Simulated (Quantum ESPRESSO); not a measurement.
# CH2 on Zr(0001), fcc start, 2x2 cell: photoemission fingerprints, part 7 of 8

Wanted: core-level shifts and unfolded surface bands for CH2 on Zr(0001), fcc start, 2x2 cell.

Quantum ESPRESSO 7.5; DFT, PBE, plane waves, ultrasoft GBRV pseudopotentials, scalar-relativistic.

So far, work function, upper face (eV): step 2 (the clean face: planar potential) 4.16; step 6 (19 atoms, operation self-consistent run) 3.72.

## Step 8: Bands by layer (continued)

Peaks of A(k,E) at the labelled points: for each region the eleven nearest the zero at most, each over 6 % of that point's highest, less those above the energy where the solved bands run out; weight and spread sum the levels within three half widths or 0.3 eV, so near peaks share levels. Peaks of the spectral function, the first 40 of 79 rows:

| point | weight on | E (eV) | A (1/eV) | weight near the peak | rms spread of levels (eV) |
| --- | --- | --- | --- | --- | --- |
| K | total | -7.06 | 0.468 | 0.279 | 0 |
| K | total | -1.32 | 5.985 | 6.79 | 0.331 |
| K | total | 0.1 | 6.495 | 4.999 | 0.167 |
| K | total | 1.84 | 1.632 | 0.934 | 0.07 |
| K | top | -7.06 | 0.45 | 0.278 | 0 |
| K | top | -4.38 | 0.326 | 0.19 | 0 |
| K | top | -3 | 0.217 | 0.146 | 0.269 |
| K | top | -2.36 | 0.299 | 0.317 | 0.292 |
| K | top | -1.36 | 1.216 | 1.213 | 0.311 |
| K | top | -0.92 | 0.789 | 1.138 | 0.339 |
| K | top | -0.06 | 1.443 | 1.4 | 0.262 |
| K | top | 0.84 | 0.578 | 0.595 | 0.285 |
| K | middle | -1.76 | 1.27 | 1.676 | 0.219 |
| K | middle | -1.32 | 2.397 | 2.76 | 0.316 |
| K | middle | 0.1 | 1.344 | 0.972 | 0.191 |
| K | middle | 1.84 | 0.653 | 0.392 | 0.061 |
| K | bottom | -1.32 | 2.396 | 2.786 | 0.327 |
| K | bottom | -0.78 | 2.119 | 2.448 | 0.265 |
| K | bottom | 0.14 | 3.849 | 2.703 | 0.089 |
| K | bottom | 1.84 | 0.819 | 0.469 | 0.043 |
| Γ | total | -5.26 | 1.723 | 1.596 | 0.24 |
| Γ | total | -4.8 | 1.446 | 1.596 | 0.24 |
| Γ | total | -4.08 | 1.564 | 0.802 | 0 |
| Γ | total | -3.26 | 1.978 | 1.797 | 0.176 |
| Γ | total | -2.98 | 1.872 | 1.825 | 0.188 |
| Γ | total | -0.1 | 2.553 | 2.222 | 0.283 |
| Γ | total | 0.88 | 10.39 | 11.25 | 0.305 |
| Γ | top | -7.04 | 0.281 | 0.167 | 0 |
| Γ | top | -5.26 | 0.448 | 0.507 | 0.241 |
| Γ | top | -4.78 | 0.532 | 0.507 | 0.241 |
| Γ | top | -4.1 | 0.247 | 0.096 | 0 |
| Γ | top | -3.28 | 0.555 | 0.511 | 0.181 |
| Γ | top | -2.98 | 0.526 | 0.532 | 0.21 |
| Γ | top | -1.78 | 0.193 | 0.116 | 0.235 |
| Γ | top | -0.46 | 0.405 | 0.216 | 0.16 |
| Γ | top | 0.88 | 2.467 | 2.868 | 0.315 |
| Γ | middle | -5.26 | 0.694 | 0.475 | 0.167 |
| Γ | middle | -4.08 | 0.548 | 0.302 | 0 |
| Γ | middle | -2.96 | 0.688 | 0.525 | 0.168 |
| Γ | middle | 0.86 | 3.369 | 3.447 | 0.302 |

## Step 9: Other settings: self-consistent run: ecutwfc = 50

This step: DFT, PBE, plane waves, ultrasoft GBRV pseudopotentials, scalar-relativistic; changed: ecutwfc = 50 (Quantum ESPRESSO 7.5).

Some settings are changed to see whether the read-outs move. It starts from the last accepted geometry of the run before, which hadn't met its force target.

scf.in

```
&control
  calculation = 'scf'
  prefix = 'pes'
  outdir = './tmp'
  pseudo_dir = './pp'
  tprnfor = .true.
  tefield = .true.
  dipfield = .true.
/
&system
  ibrav = 0
  nat = 19
  ntyp = 3
  ecutwfc = 50.0
  ecutrho = 250.0
  occupations = 'smearing'
  nbnd = 124
  smearing = 'fd'
  degauss = 0.00367
  edir = 3
  emaxpos = 0.98
  eopreg = 0.04
  eamp = 0.0
/
&electrons
  conv_thr = 1.1e-07
  mixing_beta = 0.3
  electron_maxstep = 120
  mixing_mode = 'local-TF'
/
ATOMIC_SPECIES
H 1.0080 h_pbe_v1.4.uspp.F.UPF
C 12.0110 c_pbe_v1.2.uspp.F.UPF
Zr 91.2240 zr_pbe_v1.uspp.F.UPF
CELL_PARAMETERS angstrom
 6.460000090 0.000000000 0.000000000
 3.230000050 5.594521580 0.000000000
 0.000000000 0.000000000 24.525002750
ATOMIC_POSITIONS crystal
H 0.305646680 0.169283660 0.698796760
H 0.027334410 0.169739650 0.698938610
C 0.176375650 0.149301050 0.671649000
Zr 0.001625400 -0.002717400 0.619157260
Zr 0.502271880 -0.003026230 0.618968710
Zr -0.006444370 0.513178210 0.617316830
Zr 0.499547160 0.501178920 0.617011830
Zr 0.834123710 0.332928200 0.519464500
Zr 0.332814920 0.333007480 0.519411740
Zr 0.831835550 0.836654450 0.516527830
Zr 0.332763410 0.834293210 0.519001320
Zr 0.000000000 0.000000000 0.411213050
Zr 0.500000000 0.000000000 0.411213050
Zr 0.000000000 0.500000000 0.411213050
Zr 0.500000000 0.500000000 0.411213050
Zr 0.833333330 0.333333330 0.305810400
Zr 0.333333330 0.333333330 0.305810400
Zr 0.833333330 0.833333330 0.305810400
Zr 0.333333330 0.833333330 0.305810400
K_POINTS automatic
6 6 1 0 0 0
```

Started as:

```bash
$ OMP_NUM_THREADS=1 mpirun -n 8 pw.x -nk 4 -in scf.in > scf.out
```

Log:

```text
[banner, memory and clock lines left out]
Program PWSCF v.7.5 starts

          URL

     Presently no symmetry can be used with electric field

     bravais-lattice index     =            0
     lattice parameter (alat)  =      12.2076  a.u.
     unit-cell volume          =    5981.3765 (a.u.)^3
     number of atoms/cell      =           19
     number of atomic types    =            3
     number of electrons       =       198.00
     number of Kohn-Sham states=          124
     kinetic-energy cutoff     =      50.0000  Ry
     charge density cutoff     =     250.0000  Ry
     scf convergence threshold =      1.1E-07
     mixing beta               =       0.3000
     number of iterations used =            8  local-TF  mixing
     Exchange-correlation= SLA  PW   PBE  PBE
                           (   1   4   3   4   0   0   0)

     celldm(1)=  12.207631  celldm(2)=   0.000000  celldm(3)=   0.000000
     celldm(4)=   0.000000  celldm(5)=   0.000000  celldm(6)=   0.000000

     crystal axes: (cart. coord. in units of alat)
               a(1) = (   1.000000   0.000000   0.000000 )
               a(2) = (   0.500000   0.866025   0.000000 )
               a(3) = (   0.000000   0.000000   3.796440 )

     reciprocal axes: (cart. coord. in units 2 pi/alat)
               b(1) = (  1.000000 -0.577351  0.000000 )
               b(2) = (  0.000000  1.154701  0.000000 )
               b(3) = (  0.000000  0.000000  0.263405 )

     PseudoPot. # 1 for H  read from file:
     ./pp/h_pbe_v1.4.uspp.F.UPF
     Pseudo is Ultrasoft, Zval =  1.0
     Generated by new atomic code, or converted to UPF format
     Using radial grid of  615 points,  2 beta functions with:
                l(1) =   0
                l(2) =   0
     Q(r) pseudized with  8 coefficients,  rinner =    0.700

     PseudoPot. # 2 for C  read from file:
     ./pp/c_pbe_v1.2.uspp.F.UPF
     Pseudo is Ultrasoft + core correction, Zval =  4.0
     Generated by new atomic code, or converted to UPF format
     Using radial grid of  721 points,  4 beta functions with:
                l(1) =   0
                l(2) =   0
                l(3) =   1
                l(4) =   1
     Q(r) pseudized with  8 coefficients,  rinner =    1.100   1.100   1.100

     PseudoPot. # 3 for Zr read from file:
     ./pp/zr_pbe_v1.uspp.F.UPF
     Pseudo is Ultrasoft + core correction, Zval = 12.0
     Generated by new atomic code, or converted to UPF format
     Using radial grid of  887 points,  6 beta functions with:
                l(1) =   0
                l(2) =   0
                l(3) =   1
                l(4) =   1
                l(5) =   2
                l(6) =   2
     Q(r) pseudized with  6 coefficients,  rinner =    1.200   1.200   1.200
                                                       1.200   1.200

     atomic species   valence    mass     pseudopotential
     H                 1.00     1.00800     H ( 1.00)
     C                 4.00    12.01100     C ( 1.00)
     Zr               12.00    91.22400     Zr( 1.00)

     No symmetry found

   Cartesian axes

     site n.     atom                  positions (alat units)
         1        H      tau(   1) = (   0.3902885   0.1466039   2.6529400  )
         2        H      tau(   2) = (   0.1122042   0.1469988   2.6534785  )
         3        C      tau(   3) = (   0.2510262   0.1292984   2.5498751  )
         4        Zr     tau(   4) = (   0.0002667  -0.0023533   2.3505934  )
         5        Zr     tau(   5) = (   0.5007588  -0.0026208   2.3498776  )
         6        Zr     tau(   6) = (   0.2501447   0.4444252   2.3436063  )
         7        Zr     tau(   7) = (   0.7501366   0.4340335   2.3424484  )
         8        Zr     tau(   8) = (   1.0005878   0.2883241   1.9721158  )
         9        Zr     tau(   9) = (   0.4993187   0.2883928   1.9719155  )
        10        Zr     tau(  10) = (   1.2501628   0.7245637   1.9609669  )
        11        Zr     tau(  11) = (   0.7499100   0.7225188   1.9703574  )
        12        Zr     tau(  12) = (   0.0000000   0.0000000   1.5611457  )
        13        Zr     tau(  13) = (   0.5000000   0.0000000   1.5611457  )
        14        Zr     tau(  14) = (   0.2500000   0.4330125   1.5611457  )
        15        Zr     tau(  15) = (   0.7500000   0.4330125   1.5611457  )
        16        Zr     tau(  16) = (   1.0000000   0.2886750   1.1609908  )
        17        Zr     tau(  17) = (   0.5000000   0.2886750   1.1609908  )
        18        Zr     tau(  18) = (   1.2500000   0.7216875   1.1609908  )
        19        Zr     tau(  19) = (   0.7500000   0.7216875   1.1609908  )

     number of k points=    20  Fermi-Dirac smearing, width (Ry)=  0.0037
                       cart. coord. in units 2pi/alat
        k(    1) = (   0.0000000   0.0000000   0.0000000), wk =   0.0555556
        k(    2) = (   0.0000000   0.1924502   0.0000000), wk =   0.1111111
        k(    3) = (   0.0000000   0.3849004   0.0000000), wk =   0.1111111
        k(    4) = (   0.0000000  -0.5773505   0.0000000), wk =   0.0555556
        k(    5) = (   0.1666667  -0.0962251   0.0000000), wk =   0.1111111
        k(    6) = (   0.1666667   0.0962251   0.0000000), wk =   0.1111111
        k(    7) = (   0.1666667   0.2886753   0.0000000), wk =   0.1111111
        k(    8) = (   0.1666667  -0.6735756   0.0000000), wk =   0.1111111
        k(    9) = (   0.1666667  -0.4811254   0.0000000), wk =   0.1111111
        k(   10) = (   0.1666667  -0.2886753   0.0000000), wk =   0.1111111
        k(   11) = (   0.3333333  -0.1924502   0.0000000), wk =   0.1111111
        k(   12) = (   0.3333333  -0.0000000   0.0000000), wk =   0.1111111
        k(   13) = (   0.3333333   0.1924502   0.0000000), wk =   0.1111111
        k(   14) = (   0.3333333  -0.7698007   0.0000000), wk =   0.1111111
        k(   15) = (   0.3333333  -0.5773505   0.0000000), wk =   0.1111111
        k(   16) = (   0.3333333  -0.3849004   0.0000000), wk =   0.1111111
        k(   17) = (  -0.5000000   0.2886753   0.0000000), wk =   0.0555556
        k(   18) = (  -0.5000000   0.4811254   0.0000000), wk =   0.1111111
        k(   19) = (  -0.5000000   0.6735756   0.0000000), wk =   0.1111111
        k(   20) = (  -0.5000000  -0.2886753   0.0000000), wk =   0.0555556

     Dense  grid:   399335 G-vectors     FFT dimensions: (  64,  64, 240)

     Smooth grid:   285725 G-vectors     FFT dimensions: (  60,  60, 216)

     Check: negative core charge=   -0.000002

     Initial potential from superposition of free atoms

     starting charge     197.9656, renormalised to     198.0000

[...]
Total length         44.4917 bohr

     total energy              =   -1599.80702408 Ry
     estimated scf accuracy    <       0.00000052 Ry

     iteration # 27     ecut=    50.00 Ry     beta= 0.30
     Davidson diagonalization with overlap
     ethr =  2.64E-10,  avg # of iterations =  4.3

     negative rho (up, down):  9.857E-01 0.000E+00

     Adding external electric field

     Computed dipole along edir(3) :
        Dipole                0.1743 Ry au,          0.4430 Debye
        Dipole field          0.0004 Ry au,

        Potential amp.       -0.0326 Ry
        Total length         44.4917 bohr

     total energy              =   -1599.80702410 Ry
     estimated scf accuracy    <       0.00000067 Ry

     iteration # 28     ecut=    50.00 Ry     beta= 0.30
     Davidson diagonalization with overlap
     ethr =  2.64E-10,  avg # of iterations =  2.0

     negative rho (up, down):  9.857E-01 0.000E+00

     Adding external electric field

     Computed dipole along edir(3) :
        Dipole                0.1747 Ry au,          0.4440 Debye
        Dipole field          0.0004 Ry au,

        Potential amp.       -0.0327 Ry
        Total length         44.4917 bohr

     End of self-consistent calculation

          k = 0.0000 0.0000 0.0000 ( 35775 PWs)   bands (ev):

   -45.1492 -45.0651 -45.0625 -45.0597 -45.0166 -44.8982 -44.8517 -44.8104
   -44.8045 -44.7239 -44.7178 -44.7159 -44.6506 -44.5898 -44.5895 -44.5389
   -23.4729 -23.4682 -23.4653 -23.4241 -23.3862 -23.3814 -23.3509 -23.3466
   -23.3170 -23.3137 -23.2983 -23.2510 -23.2008 -23.1939 -23.0485 -23.0400
   -23.0395 -22.9379 -22.9376 -22.9333 -22.9087 -22.9071 -22.8796 -22.8484
   -22.8168 -22.7939 -22.7730 -22.7727 -22.7689 -22.6924 -22.6783 -22.6774
   -22.6399 -22.6364 -22.6279 -22.5921 -22.5884 -22.5566 -22.5557 -22.5230
   -22.4761 -22.4758 -22.4633 -22.4616 -22.4582 -22.4486 -22.3233 -22.3194
    -8.7377  -3.1363  -1.3615  -0.8764  -0.1823   0.5873   0.6956   0.9656
     1.1813   1.1856   1.2047   1.3069   1.3367   1.3703   1.4946   1.5314
     1.5685   1.7258   1.9982   2.1475   2.2906   2.3198   2.5874   2.7283
     2.7750   3.0559   3.2082   3.3235   3.4540   3.7863   3.9857   4.0803
     4.2151   4.2581   4.4485   4.5761   4.5855   4.6875   4.7328   4.7560
     4.7646   4.7668   4.7971   4.8138   4.8242   4.8895   4.9785   5.0553
     5.2213   5.2231   5.2292   5.2502   5.3281   5.3509   5.4549   5.4779
     5.5417   5.6065   5.6967   5.7120

          k = 0.0000 0.1925 0.0000 ( 35684 PWs)   bands (ev):

   -45.1434 -45.0682 -45.0651 -45.0598 -45.0137 -44.8986 -44.8517 -44.8121
[...]
5.4399   5.5127   5.5946   5.6257

          k = 0.0000 0.3849 0.0000 ( 35714 PWs)   bands (ev):

[...]
5.4847   5.4853   5.5365   5.6572

          k = 0.0000-0.5774 0.0000 ( 35694 PWs)   bands (ev):

[...]
5.3930   5.5905   5.6327   5.8292

          k = 0.1667-0.0962 0.0000 ( 35684 PWs)   bands (ev):

[...]
5.4366   5.5028   5.5602   5.6629

          k = 0.1667 0.0962 0.0000 ( 35684 PWs)   bands (ev):

[...]
5.4376   5.5004   5.5606   5.6627

          k = 0.1667 0.2887 0.0000 ( 35740 PWs)   bands (ev):

[...]
5.3664   5.4994   5.5156   5.6275

          k = 0.1667-0.6736 0.0000 ( 35711 PWs)   bands (ev):

[...]
5.5252   5.5949   5.6412   5.7415

          k = 0.1667-0.4811 0.0000 ( 35711 PWs)   bands (ev):

[...]
5.5255   5.5941   5.6409   5.7410

          k = 0.1667-0.2887 0.0000 ( 35740 PWs)   bands (ev):

[...]
5.3660   5.5003   5.5149   5.6277

          k = 0.3333-0.1925 0.0000 ( 35714 PWs)   bands (ev):

[...]
5.4711   5.4932   5.5056   5.5673

          k = 0.3333-0.0000 0.0000 ( 35740 PWs)   bands (ev):

[...]
5.3808   5.4343   5.5122   5.6190

          k = 0.3333 0.1925 0.0000 ( 35714 PWs)   bands (ev):

[...]
5.4709   5.4935   5.5046   5.5668

          k = 0.3333-0.7698 0.0000 ( 35711 PWs)   bands (ev):

[...]
5.5256   5.6057   5.6424   5.8052

          k = 0.3333-0.5774 0.0000 ( 35700 PWs)   bands (ev):

[...]
5.5348   5.7391   5.7511   5.7704

          k = 0.3333-0.3849 0.0000 ( 35711 PWs)   bands (ev):

[...]
5.5257   5.6045   5.6422   5.8054

          k =-0.5000 0.2887 0.0000 ( 35694 PWs)   bands (ev):

[...]
5.4361   5.6005   5.7147   5.8398

          k =-0.5000 0.4811 0.0000 ( 35711 PWs)   bands (ev):

[...]
5.5120   5.5945   5.6397   5.7804

          k =-0.5000 0.6736 0.0000 ( 35711 PWs)   bands (ev):

[...]
5.5119   5.5950   5.6400   5.7803

          k =-0.5000-0.2887 0.0000 ( 35694 PWs)   bands (ev):

[...]
-22.5509 -22.5427 -22.5227 -22.5117 -22.4779 -22.4446 -22.4085 -22.3735
    -8.7130  -3.1727  -0.5205   0.1509   0.1981   0.7820   0.9610   1.2048
     1.7160   1.8428   1.8837   1.9076   1.9769   1.9968   2.0339   2.0882
     2.1172   2.2937   2.6627   2.7031   2.8581   2.8672   2.8980   2.9398
     2.9985   3.1155   3.2160   3.2623   3.2676   3.2945   3.3219   3.4309
     3.5833   3.5993   3.7171   3.7344   3.8141   3.8916   3.9304   4.0880
     4.1364   4.1427   4.2095   4.2798   4.3367   4.5525   4.6418   4.6728
     4.6949   4.7621   4.9521   4.9965   5.1574   5.2469   5.3125   5.3452
     5.4358   5.6006   5.7140   5.8369

     the Fermi energy is     3.9062 ev

!    total energy              =   -1599.80702411 Ry
     estimated scf accuracy    <       0.00000002 Ry
     smearing contrib. (-TS)   =      -0.01585272 Ry
     internal energy E=F+TS    =   -1599.79117139 Ry

     The total energy is F=E-TS. E is the sum of the following terms:
     one-electron contribution =  -10106.09969962 Ry
     hartree contribution      =    5057.08036454 Ry
     xc contribution           =    -288.80134254 Ry
     ewald contribution        =    3738.02944213 Ry
     electric field correction =       0.00006409 Ry

     convergence has been achieved in  28 iterations

     negative rho (up, down):  9.857E-01 0.000E+00

     Forces acting on atoms (cartesian axes, Ry/au):

     atom    1 type  1   force =    -0.00343371   -0.00131577    0.00610020
     atom    2 type  1   force =     0.00352786   -0.00135149    0.00602290
     atom    3 type  2   force =    -0.00037587   -0.00008492    0.00319286
     atom    4 type  3   force =     0.00420310    0.00449214    0.00555393
     atom    5 type  3   force =    -0.00461076    0.00495315    0.00591828
     atom    6 type  3   force =     0.00038930   -0.01233990    0.00207624
     atom    7 type  3   force =     0.00002678    0.00002826   -0.00046942
     atom    8 type  3   force =     0.00136841    0.00067200   -0.00389594
     atom    9 type  3   force =    -0.00135366    0.00063287   -0.00393450
     atom   10 type  3   force =     0.00014238    0.00368041   -0.00217303
     atom   11 type  3   force =     0.00003990    0.00105370   -0.00458840
     atom   12 type  3   force =     0.00111591    0.00091400   -0.02431830
     atom   13 type  3   force =    -0.00104349    0.00087663   -0.02447426
     atom   14 type  3   force =    -0.00000589   -0.00180187   -0.02526350
     atom   15 type  3   force =     0.00002764   -0.00070303   -0.02112178
     atom   16 type  3   force =     0.00005777    0.00071646    0.02083405
     atom   17 type  3   force =    -0.00005778    0.00072224    0.02083503
     atom   18 type  3   force =    -0.00000861   -0.00064349    0.01955891
     atom   19 type  3   force =    -0.00000927   -0.00050138    0.02014672

     Total force =     0.066592     Total SCF correction =     0.000287

     XML data file, charge density, pseudopotentials, collected wavefunctions

                                        0.00s GPU  (     533 calls)
```

It took 14 min on 8 MPI ranks of Arm Neoverse V2, shared host; 1.9 h of CPU time.

Numbers from this step:

* free energy: -21766.4834 eV

Against step 5 (now cutoff 680.3 eV and other density grid), the free energy moves by -0.6 meV an atom. The total energy is settled to 1 meV an atom between these two settings.

## Step 10: Other settings: planar potential: ecutwfc = 50

pp.x writes the bare plus Hartree potential and average.x takes its planar mean, whose flat part in the vacuum is the vacuum level.

pp.in

```
&inputpp
  prefix = 'pes'
  outdir = './tmp'
  filplot = 'v.dat'
  plot_num = 11
/
```

average.in

```
1
v.dat
1.0
400
3
3.779
```

Started as:

```bash
$ OMP_NUM_THREADS=1 pp.x -in pp.in > pp.out
$ OMP_NUM_THREADS=1 average.x < average.in > average.out
```

Log:

```text
[banner, memory and clock lines left out]
Program POST-PROC v.7.5 starts

          URL

     ./tmp/pes.save/

     IMPORTANT: XC functional enforced from input :
     Exchange-correlation= PBE
                           (   1   4   3   4   0   0   0)
     Any further DFT definition will be discarded
     Please, verify this is what you really want

     G-vector sticks info

     Check: negative core charge=   -0.000002

     negative rho (up, down):  9.857E-01 0.000E+00

     Adding external electric field

     Computed dipole along edir(3) :
        Dipole                0.1747 Ry au,          0.4440 Debye
        Dipole field          0.0004 Ry au,

        Potential amp.       -0.0327 Ry
        Total length         44.4917 bohr

     Calling punch_plot, plot_num =  11

     Adding external electric field

     Computed dipole along edir(3) :
        Dipole                0.1747 Ry au,          0.4440 Debye
        Dipole field          0.0004 Ry au,

        Potential amp.       -0.0327 Ry
        Total length         44.4917 bohr

     Writing data to file  v.dat
     Message from routine chdens:
     namelist plot not found or invalid, exiting
```

Wall time 4.1 s (1 MPI rank).

Numbers from this step:

| Item | Value |
| --- | --- |
| work function, upper face | 3.719 eV |
| work function, lower face | 4.182 eV |

The planar mean, electrostatic potential oscillates, so the rows of the table below give means over windows of 1 Å about each position, cut where the curve ends. Its maxima inside the range that stand out by 2 % of the span (Å: eV): 8.8: -0.0631, 11.4: 0.0120, 13.9: -0.934. Its minima: 7.5: -26.8, 10.1: -26.6, 12.7: -26.4, 15.1: -26.6.

From the Fermi level. The planar mean, electrostatic potential by z; means over each step:

| z (Å) | planar mean, electrostatic potential (eV) |
| --- | --- |
| 0 | 4.07 |
| 1 | 4.18 |
| 2 | 4.18 |
| 3 | 4.18 |
| 4 | 4.15 |
| 5 | 3.85 |
| 6 | 1.58 |
| 7 | -14.4 |
| 8 | -14.0 |
| 9 | -2.36 |
| 10 | -21.4 |
| 11 | -4.61 |
| 12 | -8.53 |
| 13 | -18.7 |
| 14 | -2.71 |
| 15 | -20.7 |
| 16 | -7.03 |
| 17 | 0.986 |
| 18 | 3.40 |
| 19 | 3.70 |
| 20 | 3.72 |
| 21 | 3.72 |
| 22 | 3.72 |
| 23 | 3.72 |
| 24 | 3.76 |

[end of part 7 of 8]

[Logs are printed without paths, hosts, clocks, repeated set-up lines and the standing remarks that a program may print on its own settings, such as how far it seeks lower states.]

[Hosts, paths, dates, database ids (printed as entryN), source tags and the programs' standing remarks are cut or masked in the printed files.]

[Maps of the electrostatic potential energy from the unnamed code leave out the sawtooth potential of an applied field or a dipole correction, so their vacuum need not be flat; work functions include it.]
